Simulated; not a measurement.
**W wire along [111], 7 atoms a period: bands along the axis**

Wanted: the relaxed geometry and the bands of the W wire along [111], 7 atoms a period.

Method: DFT PBE, plane waves, PAW; relaxation of a wire's period; PAW set soft_1, in the first sound run; inputs show where later runs differ.

**1. The structure**

The cell holds 7 atoms: 7 W. Cell: a = 11.283 Å, b = 11.977 Å, c = 2.745 Å, α = 90.0°, β = 90.0°, γ = 90.0°. Vacuum lies along a and b. The structure's axis is c.

**2. Relaxing the period**

Band widths follow the bond lengths, so the wire is relaxed first. The atoms and the third cell vector are free; the box across stays fixed as vacuum. A Fermi-Dirac smearing is set since the result may be a metal. The pressure printed is a third of the stress's trace over the whole box, vacuum included; only the stress along the axis is relaxed.

The input, input.yaml:

```yaml
crystal:
  lattice:
    - [11.283, 0.0, 0.0]
    - [0.0, 11.977, 0.0]
    - [0.0, 0.0, 2.74530053]
  atoms:
    - { symbol: W, position: [0.500002526, 0.499982814, 0.0] }
    - { symbol: W, position: [0.301338297, 0.391930123, 0.333333333] }
    - { symbol: W, position: [0.500002526, 0.716088196, 0.333333333] }
    - { symbol: W, position: [0.698666755, 0.391930123, 0.333333333] }
    - { symbol: W, position: [0.301338297, 0.608035505, 0.666666667] }
    - { symbol: W, position: [0.500002526, 0.283877432, 0.666666667] }
    - { symbol: W, position: [0.698666755, 0.608035505, 0.666666667] }
kpoints:
  mp_grid: { grid: [1, 1, 30] }
scf:
  occupations: { method: fermi_dirac, width: 0.05 }
hamiltonian:
  xc: pbe
  pseudopotentials: { kind: paw, paw: { folder: soft_1 } }
relax:
  cell: { fix: [a, b, alpha, beta, gamma] }
  max_steps: 45
  f_tol: 0.03
```

Run with:

```bash
dft run input.yaml --threads 4 --pin off --max-ram 16384MiB --backend cpu --events-out ev --progress --plain --runs-dir out
```

Numbers of over 12 decimals in the logs are rounded to 6 here.

Output:

```text
Engine: dft, aarch64-unknown-linux-gnu
Pseudopotentials: kind: paw
Pseudopotential: W, paw, valence charge 14, recommended cutoff 420 eV (normal), soft_1/W.paw
Functional definition: PBE
  parameter kappa = 0.804
  parameter beta = 0.066725
  exchange = pbe_x(kappa = kappa, mu = beta*pi^2/3)
  correlation = pbe_c(beta = beta)
Crystal: 7 atoms, lattice volume = 370.990 Å³
Basis set: ecut = 420 eV, 7273 PW (Γ), exchange–correlation on 160×162×40 points (8 copies of the dense FFT grid, shifted against one another)
Bands: 59, of which v1, the nominal top of the filled ones, is band 49 counted from 1 (48 counted from 0)
Symmetry: 4 space group operations
Space group: P2/m (ITA 10), of the structure as read, at distance tolerance 7.2e-5 Å
k-points: 16 of 30
Non-local potential: W, projectors of the file, l = 0: 3, l = 1: 2, l = 2: 2, l = 3: 1
PAW form: soft (Blöchl's): semilocal exchange-correlation on the pseudo side does not see the compensation charge
PAW one-centre angular grid: W, 590 points (default); XC on 64 Gauss nodes
Initial density: superposition of atomic densities (neutral atoms: chi_scale 0, normalization atom)
Initial wavefunctions: pseudopotential atomic-orbital guess
Functional: x = pbe(κ = 0.804, μ = 0.219515), c = pbe(β = 0.066725)
SCF iter   1: F=—  HF=-72692.279126 eV  |F-HF|=—  |Δ(HF+E_count)|=         —  Δρ=4.37e-2  dr2=3.11e1  ethr=3.10e-3  ⟨swp⟩=9.1  Hψ=4066  notcnv=0
preconditioner: auto → LDOS  [metal: Δε(μ)=0.031 eV  Ē_g=4.187 eV  σ=0.050 eV  W_gap=0.15  n_scr=50 (ndim 8)  ℏωp=12.5 eV  f_vac=0.500  D(μ)=9.21/eV (n_scr^D=46)  β→1.0]
SCF iter   2: F=—  HF=-72690.051955 eV  |F-HF|=—  |Δ(HF+E_count)|=    2.23e0  Δρ=3.74e-2  dr2=2.69e1  ethr=3.10e-3  ⟨swp⟩=4.9  Hψ=2681  notcnv=0
SCF iter   3: F=—  HF=-72686.953573 eV  |F-HF|=—  |Δ(HF+E_count)|=    3.10e0  Δρ=6.94e-3  dr2=9.65e-1  ethr=3.10e-3  ⟨swp⟩=4.2  Hψ=2319  notcnv=0  defer=7
SCF iter   4: F=—  HF=-72686.851060 eV  |F-HF|=—  |Δ(HF+E_count)|=   1.03e-1  Δρ=1.97e-3  dr2=6.21e-2  ethr=9.85e-4  ⟨swp⟩=2.5  Hψ=1440  notcnv=0  defer=6
SCF iter   5: F=—  HF=-72686.845357 eV  |F-HF|=—  |Δ(HF+E_count)|=   5.70e-3  Δρ=6.31e-4  dr2=3.74e-3  ethr=6.34e-5  ⟨swp⟩=3.6  Hψ=1632  notcnv=0  defer=6
SCF iter   6: F=—  HF=-72686.845063 eV  |F-HF|=—  |Δ(HF+E_count)|=   2.94e-4  Δρ=2.00e-4  dr2=5.30e-4  ethr=3.82e-6  ⟨swp⟩=2.7  Hψ=1522  notcnv=0  defer=5
SCF iter   7: F=—  HF=-72686.845124 eV  |F-HF|=—  |Δ(HF+E_count)|=   6.10e-5  Δρ=7.79e-5  dr2=6.33e-5  ethr=5.41e-7  ⟨swp⟩=2.4  Hψ=1291  notcnv=0  defer=5
SCF iter   8: F=—  HF=-72686.845060 eV  |F-HF|=—  |Δ(HF+E_count)|=   6.44e-5  Δρ=2.49e-5  dr2=4.47e-6  ethr=6.46e-8  ⟨swp⟩=2.2  Hψ=1307  notcnv=0  defer=5
SCF iter   9: F=—  HF=-72686.845061 eV  |F-HF|=—  |Δ(HF+E_count)|=   1.21e-6  Δρ=7.40e-6  dr2=5.75e-7  ethr=4.56e-9  ⟨swp⟩=3.4  Hψ=1643  notcnv=0  defer=5
SCF iter  10: F=-72686.845061 eV  HF=-72686.845061 eV  |F-HF|=3.68e-9  |Δ(HF+E_count)|=   6.59e-8  Δρ=2.10e-6  dr2=3.39e-8  ethr=1.02e-10  ⟨swp⟩=5.8  Hψ=3530  notcnv=0
SCF 1 converged in 10 iterations: F = -72686.845061 eV  dr2 = 3.39e-8
  greatest PAW one-centre occupation: 0.999 electrons in one spin orbital (limit 2), on the W atom at site 0 (counted from 0), in its partial waves of l = 0
relax step   1: F+E_penalty+E_count = -72686.84506085 eV  Δ(F+E_penalty+E_count) = +0.000e0 eV  max|allowed force component| = 1.851e0 eV/Å  Δτ_max = 0.0000 Å  P = -6.977 GPa  Ω = 370.990 Å³  fix = [a, b, alpha, beta, gamma]  reactions: a -6.339, b -6.259 GPa; alpha -0.033 GPa/rad  (10 SCF iters, dr2 threshold 1.00e-7 eV, accepted)
Crystal: 7 atoms, lattice volume = 356.720 Å³
Basis set: ecut = 420 eV, 7001 PW (Γ), exchange–correlation on 160×162×40 points (8 copies of the dense FFT grid, shifted against one another)
Initial density: handed on by an earlier stage of this run
Initial wavefunctions: those handed on with the density
SCF iter   1: F=—  HF=-72687.916325 eV  |F-HF|=—  |Δ(HF+E_count)|=         —  Δρ=2.04e-2  dr2=5.85e0  ethr=3.10e-3  ⟨swp⟩=14.4  Hψ=4419  notcnv=0
preconditioner: auto → LDOS  [metal: Δε(μ)=0.024 eV  Ē_g=4.476 eV  σ=0.050 eV  W_gap=0.12  n_scr=50 (ndim 8)  ℏωp=12.7 eV  f_vac=0.551  D(μ)=8.71/eV (n_scr^D=46)  β→1.0]
SCF iter   2: F=—  HF=-72687.859843 eV  |F-HF|=—  |Δ(HF+E_count)|=   5.65e-2  Δρ=1.55e-2  dr2=4.63e0  ethr=3.10e-3  ⟨swp⟩=4.9  Hψ=2358  notcnv=0  defer=17
SCF iter   3: F=—  HF=-72687.293135 eV  |F-HF|=—  |Δ(HF+E_count)|=   5.67e-1  Δρ=2.28e-3  dr2=1.72e-2  ethr=3.10e-3  ⟨swp⟩=2.8  Hψ=1582  notcnv=0  defer=18
SCF iter   4: F=—  HF=-72687.296104 eV  |F-HF|=—  |Δ(HF+E_count)|=   2.97e-3  Δρ=8.82e-4  dr2=4.36e-3  ethr=1.76e-5  ⟨swp⟩=3.1  Hψ=2169  notcnv=0  defer=18
SCF iter   5: F=—  HF=-72687.296877 eV  |F-HF|=—  |Δ(HF+E_count)|=   7.73e-4  Δρ=3.13e-4  dr2=7.16e-4  ethr=4.45e-6  ⟨swp⟩=2.0  Hψ=1264  notcnv=0  defer=18
SCF iter   6: F=—  HF=-72687.297006 eV  |F-HF|=—  |Δ(HF+E_count)|=   1.30e-4  Δρ=7.84e-5  dr2=4.11e-5  ethr=7.31e-7  ⟨swp⟩=2.6  Hψ=1309  notcnv=0  defer=18
SCF iter   7: F=—  HF=-72687.296976 eV  |F-HF|=—  |Δ(HF+E_count)|=   3.06e-5  Δρ=2.72e-5  dr2=7.46e-6  ethr=4.20e-8  ⟨swp⟩=3.4  Hψ=2002  notcnv=0  defer=18
SCF iter   8: F=-72687.296976 eV  HF=-72687.296976 eV  |F-HF|=1.22e-7  |Δ(HF+E_count)|=   5.25e-7  Δρ=8.86e-6  dr2=4.98e-7  ethr=7.14e-10  ⟨swp⟩=4.2  Hψ=4075  notcnv=0
SCF 2 converged in 8 iterations: F = -72687.296976 eV  dr2 = 4.98e-7
relax step   2: F+E_penalty+E_count = -72687.29697630 eV  Δ(F+E_penalty+E_count) = -4.519e-1 eV  max|allowed force component| = 1.959e0 eV/Å  Δτ_max = 0.1954 Å  P = +6.162 GPa  Ω = 356.720 Å³  energy of the carried Pulay correction = +2.084e-3 eV  fix = [a, b, alpha, beta, gamma]  reactions: a +6.218, b +6.233 GPa; alpha +0.014 GPa/rad  (8 SCF iters, dr2 threshold 7.00e-7 eV, accepted)
Crystal: 7 atoms, lattice volume = 361.266 Å³
Basis set: ecut = 420 eV, 7085 PW (Γ), exchange–correlation on 160×162×40 points (8 copies of the dense FFT grid, shifted against one another)
iter 1 solved again at ethr=2.46e-3 eV; its pass at ethr=3.10e-3 eV (dr2=2.41e0 eV) is discarded
SCF iter   1: F=—  HF=-72688.065514 eV  |F-HF|=—  |Δ(HF+E_count)|=         —  Δρ=1.24e-2  dr2=2.31e0  ethr=2.46e-3  ⟨swp⟩=1.1  Hψ=4800  notcnv=0
preconditioner: auto → LDOS  [metal: Δε(μ)=0.016 eV  Ē_g=3.882 eV  σ=0.050 eV  W_gap=0.08  n_scr=50 (ndim 8)  ℏωp=12.7 eV  f_vac=0.528  D(μ)=11.89/eV (n_scr^D=74)  β→1.0]
SCF iter   2: F=—  HF=-72688.053508 eV  |F-HF|=—  |Δ(HF+E_count)|=   1.20e-2  Δρ=1.01e-2  dr2=2.06e0  ethr=2.35e-3  ⟨swp⟩=4.6  Hψ=2045  notcnv=0  defer=1
SCF iter   3: F=—  HF=-72687.836476 eV  |F-HF|=—  |Δ(HF+E_count)|=   2.17e-1  Δρ=1.49e-3  dr2=1.64e-2  ethr=2.10e-3  ⟨swp⟩=3.2  Hψ=1569  notcnv=0  defer=13
SCF iter   4: F=—  HF=-72687.837446 eV  |F-HF|=—  |Δ(HF+E_count)|=   9.70e-4  Δρ=3.70e-4  dr2=7.75e-4  ethr=1.67e-5  ⟨swp⟩=2.6  Hψ=1816  notcnv=0  defer=13
SCF iter   5: F=—  HF=-72687.837599 eV  |F-HF|=—  |Δ(HF+E_count)|=   1.52e-4  Δρ=1.48e-4  dr2=1.94e-4  ethr=7.91e-7  ⟨swp⟩=3.1  Hψ=1882  notcnv=0  defer=13
SCF iter   6: F=—  HF=-72687.837533 eV  |F-HF|=—  |Δ(HF+E_count)|=   6.60e-5  Δρ=4.58e-5  dr2=9.63e-6  ethr=1.98e-7  ⟨swp⟩=2.4  Hψ=1581  notcnv=0  defer=13
SCF iter   7: F=—  HF=-72687.837537 eV  |F-HF|=—  |Δ(HF+E_count)|=   4.48e-6  Δρ=1.30e-5  dr2=1.31e-6  ethr=9.83e-9  ⟨swp⟩=2.9  Hψ=1746  notcnv=0  defer=13
SCF iter   8: F=-72687.837538 eV  HF=-72687.837538 eV  |F-HF|=6.58e-8  |Δ(HF+E_count)|=   5.05e-7  Δρ=3.84e-6  dr2=1.81e-7  ethr=7.14e-10  ⟨swp⟩=5.1  Hψ=3243  notcnv=0
SCF 3 converged in 8 iterations: F = -72687.837538 eV  dr2 = 1.81e-7
relax step   3: F+E_penalty+E_count = -72687.83753772 eV  Δ(F+E_penalty+E_count) = -5.406e-1 eV  max|allowed force component| = 3.100e-1 eV/Å  Δτ_max = 0.1047 Å  P = -1.029 GPa  Ω = 361.266 Å³  energy of the carried Pulay correction = +1.411e-3 eV  fix = [a, b, alpha, beta, gamma]  reactions: a -1.292, b -1.156 GPa; alpha +0.054 GPa/rad  (8 SCF iters, dr2 threshold 7.00e-7 eV, accepted)
Crystal: 7 atoms, lattice volume = 360.951 Å³
iter 1 solved again at ethr=4.54e-5 eV; its pass at ethr=3.10e-3 eV (dr2=4.45e-2 eV) is discarded
SCF iter   1: F=—  HF=-72687.861718 eV  |F-HF|=—  |Δ(HF+E_count)|=         —  Δρ=1.83e-3  dr2=4.50e-2  ethr=4.54e-5  ⟨swp⟩=2.0  Hψ=4121  notcnv=0
preconditioner: auto → LDOS  [metal: Δε(μ)=0.018 eV  Ē_g=4.001 eV  σ=0.050 eV  W_gap=0.09  n_scr=50 (ndim 8)  ℏωp=12.7 eV  f_vac=0.534  D(μ)=12.01/eV (n_scr^D=74)  β→1.0]
SCF iter   2: F=—  HF=-72687.860507 eV  |F-HF|=—  |Δ(HF+E_count)|=   1.21e-3  Δρ=1.32e-3  dr2=3.36e-2  ethr=4.54e-5  ⟨swp⟩=2.2  Hψ=1481  notcnv=0
SCF iter   3: F=—  HF=-72687.857161 eV  |F-HF|=—  |Δ(HF+E_count)|=   3.35e-3  Δρ=2.63e-4  dr2=1.17e-3  ethr=3.42e-5  ⟨swp⟩=2.0  Hψ=1363  notcnv=0
SCF iter   4: F=—  HF=-72687.857020 eV  |F-HF|=—  |Δ(HF+E_count)|=   1.41e-4  Δρ=5.85e-5  dr2=2.71e-5  ethr=1.19e-6  ⟨swp⟩=3.2  Hψ=1786  notcnv=0
SCF iter   5: F=—  HF=-72687.856973 eV  |F-HF|=—  |Δ(HF+E_count)|=   4.69e-5  Δρ=1.83e-5  dr2=2.62e-6  ethr=2.76e-8  ⟨swp⟩=2.2  Hψ=1319  notcnv=0
SCF iter   6: F=-72687.856974 eV  HF=-72687.856974 eV  |F-HF|=2.70e-7  |Δ(HF+E_count)|=   7.35e-7  Δρ=6.51e-6  dr2=4.15e-7  ethr=7.14e-10  ⟨swp⟩=5.4  Hψ=3631  notcnv=0
SCF 4 converged in 6 iterations: F = -72687.856974 eV  dr2 = 4.15e-7
relax step   4: F+E_penalty+E_count = -72687.85697383 eV  Δ(F+E_penalty+E_count) = -1.944e-2 eV  max|allowed force component| = 5.902e-2 eV/Å  Δτ_max = 0.0185 Å  P = -0.152 GPa  Ω = 360.951 Å³  energy of the carried Pulay correction = +1.457e-3 eV  fix = [a, b, alpha, beta, gamma]  reactions: a -0.354, b -0.305 GPa; alpha +0.022 GPa/rad  (6 SCF iters, dr2 threshold 7.00e-7 eV, accepted)
Crystal: 7 atoms, lattice volume = 361.416 Å³
iter 1 solved again at ethr=4.31e-6 eV; its pass at ethr=3.10e-3 eV (dr2=4.23e-3 eV) is discarded
SCF iter   1: F=—  HF=-72687.859139 eV  |F-HF|=—  |Δ(HF+E_count)|=         —  Δρ=6.76e-4  dr2=4.46e-3  ethr=4.31e-6  ⟨swp⟩=2.2  Hψ=4034  notcnv=0
preconditioner: auto → LDOS  [metal: Δε(μ)=0.004 eV  Ē_g=4.000 eV  σ=0.050 eV  W_gap=0.02  n_scr=50 (ndim 8)  ℏωp=12.7 eV  f_vac=0.534  D(μ)=12.00/eV (n_scr^D=74)  β→1.0]
SCF iter   2: F=—  HF=-72687.859010 eV  |F-HF|=—  |Δ(HF+E_count)|=   1.29e-4  Δρ=4.34e-4  dr2=3.51e-3  ethr=4.31e-6  ⟨swp⟩=2.6  Hψ=1676  notcnv=0
SCF iter   3: F=—  HF=-72687.858638 eV  |F-HF|=—  |Δ(HF+E_count)|=   3.71e-4  Δρ=8.44e-5  dr2=9.66e-5  ethr=3.59e-6  ⟨swp⟩=2.0  Hψ=1284  notcnv=0
SCF iter   4: F=—  HF=-72687.858578 eV  |F-HF|=—  |Δ(HF+E_count)|=   6.04e-5  Δρ=2.02e-5  dr2=2.26e-6  ethr=9.86e-8  ⟨swp⟩=2.6  Hψ=1524  notcnv=0
SCF iter   5: F=—  HF=-72687.858578 eV  |F-HF|=—  |Δ(HF+E_count)|=   4.28e-7  Δρ=6.19e-6  dr2=3.86e-7  ethr=2.22e-10  ⟨swp⟩=5.9  Hψ=3825  notcnv=0
SCF iter   6: F=-72687.858579 eV  HF=-72687.858579 eV  |F-HF|=1.40e-8  |Δ(HF+E_count)|=   8.46e-8  Δρ=2.23e-6  dr2=3.43e-8  ethr=2.22e-10  ⟨swp⟩=5.0  Hψ=3105  notcnv=0
SCF 5 converged in 6 iterations: F = -72687.858579 eV  dr2 = 3.43e-8
relax step   5: F+E_penalty+E_count = -72687.85857850 eV  Δ(F+E_penalty+E_count) = -1.605e-3 eV  max|allowed force component| = 1.109e-2 eV/Å  Δτ_max = 0.0086 Å  P = +0.002 GPa  Ω = 361.416 Å³  energy of the carried Pulay correction = +1.389e-3 eV  fix = [a, b, alpha, beta, gamma]  reactions: a -0.153, b -0.078 GPa; alpha +0.053 GPa/rad  (6 SCF iters, dr2 threshold 2.18e-7 eV, accepted)
Crystal: 7 atoms, lattice volume = 362.331 Å³
Basis set: ecut = 420 eV, 7109 PW (Γ), exchange–correlation on 160×162×40 points (8 copies of the dense FFT grid, shifted against one another)
iter 1 solved again at ethr=2.33e-6 eV; its pass at ethr=3.10e-3 eV (dr2=2.29e-3 eV) is discarded
SCF iter   1: F=—  HF=-72687.859317 eV  |F-HF|=—  |Δ(HF+E_count)|=         —  Δρ=6.76e-4  dr2=2.48e-3  ethr=2.33e-6  ⟨swp⟩=3.3  Hψ=4610  notcnv=0
preconditioner: auto → LDOS  [metal: Δε(μ)=0.008 eV  Ē_g=3.991 eV  σ=0.050 eV  W_gap=0.04  n_scr=50 (ndim 8)  ℏωp=12.6 eV  f_vac=0.535  D(μ)=11.95/eV (n_scr^D=74)  β→1.0]
SCF iter   2: F=—  HF=-72687.859124 eV  |F-HF|=—  |Δ(HF+E_count)|=   1.94e-4  Δρ=2.66e-4  dr2=7.61e-4  ethr=2.33e-6  ⟨swp⟩=2.4  Hψ=1507  notcnv=0
SCF iter   3: F=—  HF=-72687.859055 eV  |F-HF|=—  |Δ(HF+E_count)|=   6.90e-5  Δρ=9.74e-5  dr2=1.62e-4  ethr=7.77e-7  ⟨swp⟩=2.6  Hψ=1585  notcnv=0
SCF iter   4: F=—  HF=-72687.859046 eV  |F-HF|=—  |Δ(HF+E_count)|=   8.97e-6  Δρ=4.26e-5  dr2=1.16e-5  ethr=1.66e-7  ⟨swp⟩=2.0  Hψ=1237  notcnv=0
SCF iter   5: F=—  HF=-72687.858984 eV  |F-HF|=—  |Δ(HF+E_count)|=   6.20e-5  Δρ=1.19e-5  dr2=1.40e-6  ethr=1.18e-8  ⟨swp⟩=2.1  Hψ=1343  notcnv=0
SCF iter   6: F=-72687.858984 eV  HF=-72687.858984 eV  |F-HF|=2.40e-8  |Δ(HF+E_count)|=   9.63e-8  Δρ=2.52e-6  dr2=5.72e-8  ethr=1.45e-10  ⟨swp⟩=3.9  Hψ=3990  notcnv=0
SCF 6 converged in 6 iterations: F = -72687.858984 eV  dr2 = 5.72e-8
relax step   6: F+E_penalty+E_count = -72687.85898370 eV  Δ(F+E_penalty+E_count) = -4.052e-4 eV  max|allowed force component| = 2.084e-2 eV/Å  Δτ_max = 0.0068 Å  P = -0.097 GPa  Ω = 362.331 Å³  energy of the carried Pulay correction = +1.255e-3 eV  fix = [a, b, alpha, beta, gamma]  reactions: a -0.126, b -0.125 GPa; alpha -0.006 GPa/rad  (6 SCF iters, dr2 threshold 1.42e-7 eV, accepted)
Basis set: ecut = 420 eV, 7109 PW (Γ), exchange–correlation on 160×162×36 points (8 copies of the dense FFT grid, shifted against one another)
Initial wavefunctions: pseudopotential atomic-orbital guess (no wavefunctions were taken with the density)
iter 1 solved again at ethr=2.33e-7 eV; its pass at ethr=3.10e-3 eV (dr2=2.29e-4 eV) is discarded
SCF iter   1: F=—  HF=-72687.857564 eV  |F-HF|=—  |Δ(HF+E_count)|=         —  Δρ=3.65e-5  dr2=6.95e-7  ethr=2.33e-7  ⟨swp⟩=4.8  Hψ=7050  notcnv=0
preconditioner: auto → LDOS  [metal: Δε(μ)=0.010 eV  Ē_g=3.990 eV  σ=0.050 eV  W_gap=0.05  n_scr=50 (ndim 8)  ℏωp=12.6 eV  f_vac=0.535  D(μ)=11.96/eV (n_scr^D=74)  β→1.0]
SCF iter   2: F=—  HF=-72687.857737 eV  |F-HF|=—  |Δ(HF+E_count)|=   1.74e-4  Δρ=4.30e-6  dr2=4.89e-8  ethr=7.09e-10  ⟨swp⟩=3.1  Hψ=2075  notcnv=0
SCF iter   3: F=—  HF=-72687.857737 eV  |F-HF|=—  |Δ(HF+E_count)|=   8.96e-9  Δρ=1.55e-6  dr2=1.32e-8  ethr=4.99e-11  ⟨swp⟩=2.5  Hψ=1831  notcnv=0
SCF iter   4: F=—  HF=-72687.857737 eV  |F-HF|=—  |Δ(HF+E_count)|=   2.92e-9  Δρ=4.05e-7  dr2=9.56e-10  ethr=1.35e-11  ⟨swp⟩=3.2  Hψ=2006  notcnv=0
SCF iter   5: F=—  HF=-72687.857737 eV  |F-HF|=—  |Δ(HF+E_count)|=  1.46e-11  Δρ=1.39e-7  dr2=1.71e-10  ethr=1.00e-12  ⟨swp⟩=2.6  Hψ=1895  notcnv=0
SCF iter   6: F=-72687.857737 eV  HF=-72687.857737 eV  |F-HF|=5.82e-11  |Δ(HF+E_count)|=  4.37e-11  Δρ=5.11e-8  dr2=2.52e-11  ethr=1.00e-12  ⟨swp⟩=5.0  Hψ=3397  notcnv=0
SCF 7 converged in 6 iterations: F = -72687.857737 eV  dr2 = 2.52e-11
relax step   7: F+E_penalty+E_count = -72687.85773746 eV  Δ(F+E_penalty+E_count) = +1.246e-3 eV  max|allowed force component| = 2.081e-2 eV/Å  Δτ_max = 0.0000 Å  P = -0.096 GPa  Ω = 362.331 Å³  fix = [a, b, alpha, beta, gamma]  reactions: a -0.123, b -0.123 GPa; alpha -0.006 GPa/rad  stress off target by 4.21e-2 GPa on what of the cell is left free  SCF on the basis re-selected at this cell (its energy is not comparable with the rows above)  (6 SCF iters)
basis re-selected at this cell: Δ(F+E_penalty+E_count) = +1.246e-3 eV, ΔP = +0.001 GPa vs the last step (what re-selecting the basis moved, of the pressure what is left beyond the Pulay correction that the steps carried, after the strain that the cell walked since its last selection, with what the two solves' SCF thresholds leave and, on support functions, any second-order correction that the steps lacked; it is no measure of the basis error at this ecutwfc). The dense FFT grid was sized anew with the basis: this SCF ran on 80×81×18 points, the steps before it on 80×81×20, so part of this shift can come from that change (see relax.cell in the input reference). [rest of the remark cut]
SCF converged after 6 iterations
Free energy (F): -72687.857737 eV
Harris-Foulkes:  -72687.857737 eV  (|F-HF|=5.82e-11)
Internal energy: -72687.763442 eV  (E = F + TS)
E sigma→0 (E₀):  -72687.810590 eV
Entropy (-TS):   -0.094295 eV (-13.471 meV/atom)
Fermi energy:    4.001638 eV
--- Per-component energies (eV) ---
  E_band       = -2347.840037
  E_kinetic    = 2950.112665
  E_local      = -36012.016172  (includes V_loc(G=0)·N_el)
  E_nonlocal   = -170.112616
  E_hartree    = 16814.197141
  E_xc         = -1862.642330
  E_vxc        = -1603.946210  (∫ρ·V_xc dr)
  E_paw        = -60046.625201  (= ΣΔE_a)
  E_vpaw       = -1140.273088  (= ΣTr[D̂ρ^β])
  E_aug_tail   = 0.001052  (compensation charges beyond the density's cutoff)
  E_ewald      = 5639.322017
  E_smearing   = -0.094295  (= −TS)
  E_closure    = -0.000000  (closes the sum)
  Σ components = -72687.857737   (vs F -72687.857737, Δ=0.00e0)
--- Forces (eV/Å), atoms counted from 1 ---
  atom   1  W      0.00000000     0.00000000     0.00000000
  atom   2  W     -0.00631688     0.00064346     0.00288494
  atom   3  W      0.00000000    -0.00843144     0.02081310
  atom   4  W      0.00631688     0.00064346     0.00288494
  atom   5  W     -0.00631688    -0.00064346    -0.00288494
  atom   6  W      0.00000000     0.00843144    -0.02081310
  atom   7  W      0.00631688    -0.00064346    -0.00288494
  max |Σ_I F_I| component: 1.73e-18 eV/Å
--- Stress (GPa, compression-positive) ---
       -0.123345       0.000000       0.000000
        0.000000      -0.123089       0.006295
        0.000000       0.006295      -0.042080
  P = ⅓ Tr σ = -0.0962 GPa (-0.962 kbar)
--- Relaxed structure (6 steps of the walk, 6 accepted, 1 SCFs on fresh bases) ---
  F+E_penalty+E_count = -72687.85773746 eV   max|allowed force component| = 2.081e-2 eV/Å   (the final SCF, on the basis selected at the relaxed cell)
  cell:  # Å, volume = 362.3314 Å³
    - [11.283, 0.0, 0.0]
    - [0.0, 11.977, 0]
    - [0.0, 0, 2.681225]
  atoms:
    - { symbol: W, position: [0.500002526, 0.499982814, 1.7489767372989125e-18] }
    - { symbol: W, position: [0.309382, 0.396274, 0.364581] }
    - { symbol: W, position: [0.500002526, 0.707473, 0.365239] }
    - { symbol: W, position: [0.690623, 0.396274, 0.364581] }
    - { symbol: W, position: [0.309382, 0.603692, 0.635419] }
    - { symbol: W, position: [0.500002526, 0.292493, 0.634761] }
    - { symbol: W, position: [0.690623, 0.603692, 0.635419] }
```

Run time: 48 s. Hardware: 4 threads of Arm Neoverse V1, shared host; peak memory 0.93 GiB.

[end of part 1 of 2]

[Logs are printed without paths, hosts, clocks, repeated set-up lines and the standing remarks that a program may print on its own settings, such as how far it seeks lower states.]

[Hosts, paths, dates, database ids (printed as entryN), source tags and the programs' standing remarks are cut or masked in the printed files.]
